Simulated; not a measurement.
# Calculated records

```
Electron–phonon scattering in NiPt in the L10 ordering
1.0
     2.67920    0.00000    0.00000
     0.00000    2.67920    0.00000
     0.00000    0.00000    3.57825
Ni Pt
1 1
Direct
  0.00000 0.00000 0.00000
  0.50000 0.50000 0.50000
# method: DFT PBEsol, scalar-relativistic, plane waves, PAW
# program: unnamed code
# settings of one run: cutoff 420 eV, 12×12×9 k-mesh, Gaussian occupations, smearing width 0.15 eV, collinear spin, 16×16×12 scattering mesh, 4×4×3 q-mesh, starting moments 0.76 0.35 μB
# cost: 9 runs, 30 min in all on 4 threads of Arm Neoverse V2, shared host (the runs of this entry)
# notes: The structure was built from a prototype and need not be the compound’s stable phase. The run is spin-polarised, with a total moment of 0.97 μB a cell (absolute 1.05). The resistivity is not converged: the component that moves most changes by 27 % between the two finest meshes at 300 K. No spin–orbit coupling, which matters for Pt. The structure is a hand-built model. In the run quoted no mode is imaginary at the wavevectors of the 4×4×3 mesh; wavevectors off that mesh are interpolated. Only scattering by harmonic phonons counts; impurities, grain boundaries, magnons and spin disorder and thermal expansion are left out. [rest of the remark cut]
# run: PBEsol, q 4×4×3, k 12×12×9, scattering 16×16×12
# coupling constant λ: spin up: 0.133; spin down: 0.462
# log mean phonon energy ħω_log: spin up: 14.0 meV; spin down: 16.2 meV
# states at the Fermi level: spin up: 0.651 states/eV/spin/cell; spin down: 3.12 states/eV/spin/cell
# resistivity at 300 K: 4.77, 4.77, 6.07 μΩ cm (xx, yy, zz)
# Drude plasma energy: spin up: 4.92, 4.92, 4.14 eV (xx, yy, zz); spin down: 5.10, 5.10, 5.08 eV (xx, yy, zz)
# resistivity times mean free path: 4.76, 4.76, 5.08 × 10⁻¹⁶ Ω m² (xx, yy, zz)
# Hall coefficient at 300 K: -11, -11, -4.0 (field along x, y, z) × 10⁻¹¹ m³/C
# change between its two finest scattering meshes: λ 17 %, resistivity at 300 K 27 %
# time of that run: 17 min
```

[Logs are printed without paths, hosts, clocks, repeated set-up lines and the standing remarks that a program may print on its own settings, such as how far it seeks lower states.]

[Hosts, paths, dates, database ids (printed as entryN), source tags and the programs' standing remarks are cut or masked in the printed files.]
